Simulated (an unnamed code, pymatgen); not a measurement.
**V2CdSe4: diffraction from a script**

Aim: the powder lines of V2CdSe4, from the structure by a short script. A made-up structure: cell and coordinates come from a PBEsol relaxation of a made-up starting structure.

Library: pymatgen 2026.9.24; kinematic powder X-ray diffraction, neutral independent atoms without anomalous dispersion, Lorentz-polarisation factor of an unpolarised beam without monochromator.

## Run 1: Cu Kα1 X-rays, λ = 1.54056 Å

Contents of run.py:

```python
from pymatgen.analysis.diffraction.xrd import XRDCalculator
from pymatgen.core import Lattice, Structure

s = Structure.from_spacegroup(
    "P-42m", Lattice.tetragonal(5.56335, 5.65698),
    ["Cd", "Se", "V"],
    [[0, 0, 0],
     [0.72341, 0.72341, 0.26056],
     [0, 0.5, 0.5]], tol=1e-3)
print(s.composition.formula, "|", len(s), "sites | density %.3f g/cm^3" % s.density)
calc = XRDCalculator(wavelength="CuKa1", debye_waller_factors={"Cd": 1.05, "Se": 1.4, "V": 1.11})
pat = calc.get_pattern(s, two_theta_range=(10, 50))
print("two_theta,d_spacing,intensity,reflections")
for tt, d, i, hkls in zip(pat.x, pat.d_hkls, pat.y, pat.hkls):
    if i < 1:
        continue
    print(f"{tt:.3f},{d:.4f},{i:.2f}," + " ".join("(" + " ".join(map(str, h["hkl"])) + ")x%d" % h["multiplicity"] for h in hkls))
```

```console
$ python run.py
```

```text
V2 Cd1 Se4 | 7 sites | density 5.028 g/cm^3
two_theta,d_spacing,intensity,reflections
15.917,5.5633,5.11,(1 0 0)x4
22.395,3.9666,16.95,(1 0 1)x8
27.596,3.2297,100.00,(1 1 1)x8
31.606,2.8285,1.14,(0 0 2)x2
32.152,2.7817,1.56,(2 0 0)x4
35.577,2.5213,9.68,(1 0 2)x8
36.070,2.4880,9.02,(2 1 0)x8
39.537,2.2775,11.51,(2 1 1)x16
45.708,1.9833,40.88,(2 0 2)x8
46.110,1.9669,18.79,(2 2 0)x4
48.702,1.8681,1.18,(2 1 2)x16
49.085,1.8544,4.43,(3 0 0)x4
```

Time and hardware: 1.3 s on 4 threads of Arm Neoverse V1 (shared host), peak memory 0.15 GiB.

12 lines are printed; the strongest is 111 at 27.60° (d = 3.230 Å).

## Run 2: X-rays of λ = 0.5 Å

sample.cif:

```cif
data_sample
_cell_length_a 5.56335
_cell_length_b 5.56335
_cell_length_c 5.65698
_cell_angle_alpha 90.0000
_cell_angle_beta 90.0000
_cell_angle_gamma 90.0000
_space_group_name_H-M_alt 'P-42m'
_space_group_IT_number 111
loop_
_space_group_symop_operation_xyz
  'x,y,z'
  'y,-x,-z'
  '-x,-y,z'
  '-y,x,-z'
  'x,-y,-z'
  'y,x,z'
  '-x,y,-z'
  '-y,-x,z'
loop_
_atom_site_label
_atom_site_type_symbol
_atom_site_fract_x
_atom_site_fract_y
_atom_site_fract_z
_atom_site_occupancy
  Cd1 Cd 0.000000 0.000000 0.000000 1
  Se1 Se 0.72341 0.72341 0.26056 1
  V1 V 0.000000 0.500000 0.500000 1
```

run.py:

```python
from pymatgen.analysis.diffraction.xrd import XRDCalculator
from pymatgen.core import Structure

s = Structure.from_file("sample.cif")
print(s.composition.formula, "|", len(s), "sites | density %.3f g/cm^3" % s.density)
calc = XRDCalculator(wavelength=0.5, debye_waller_factors={"Cd": 1.16, "Se": 1.34, "V": 1.06})
pat = calc.get_pattern(s, two_theta_range=(1, 18))
print("2theta      d       I   hkl x multiplicity")
for tt, d, i, hkls in zip(pat.x, pat.d_hkls, pat.y, pat.hkls):
    if i >= 2:
        print("%7.3f %7.4f %7.2f  " % (tt, d, i) + " ".join("(" + " ".join(map(str, h["hkl"])) + ")x%d" % h["multiplicity"] for h in hkls))
```

```console
$ python run.py
```

```text
V2 Cd1 Se4 | 7 sites | density 5.028 g/cm^3
2theta      d       I   hkl x multiplicity
  5.151  5.5633    4.83  (1 0 0)x4
  7.227  3.9666   16.45  (1 0 1)x8
  8.879  3.2297  100.00  (1 1 1)x8
 11.381  2.5213   10.08  (1 0 2)x8
 11.534  2.4880    9.43  (2 1 0)x8
 12.604  2.2775   12.31  (2 1 1)x16
 14.483  1.9833   45.92  (2 0 2)x8
 14.604  1.9669   21.16  (2 2 0)x4
 15.495  1.8544    5.07  (3 0 0)x4
 16.909  1.7004   14.63  (1 1 3)x8
 17.117  1.6799   24.71  (3 1 1)x16
```

Run time: 1.3 s on 4 threads of Arm Neoverse V1 (shared host), peak memory 0.16 GiB.

11 lines are printed; the strongest is 111 at 8.88° (d = 3.230 Å).

**Reading.** The cell of run 1 is tetragonal, P-42m. In the true structure no condition holds for general hkl: the lattice is primitive. The space group sets no further condition on zones or rows. Absences alone leave P4, P-4, P4/m, P422, P4mm, P-42m, P-4m2 and P4/mmm; intensities must choose among them. The listed lines don't settle it: they also obey conditions that the true group lacks (for one, 00l: l=2n), since the lines that break them are weak, overlapped or out of range. Groups such as P4_2, P4_2/m and P4_222, each with conditions of its own, can't be excluded from this list.

[Logs are printed without paths, hosts, clocks, repeated set-up lines and the standing remarks that a program may print on its own settings, such as how far it seeks lower states.]

[A formula made up here can match a known compound.]
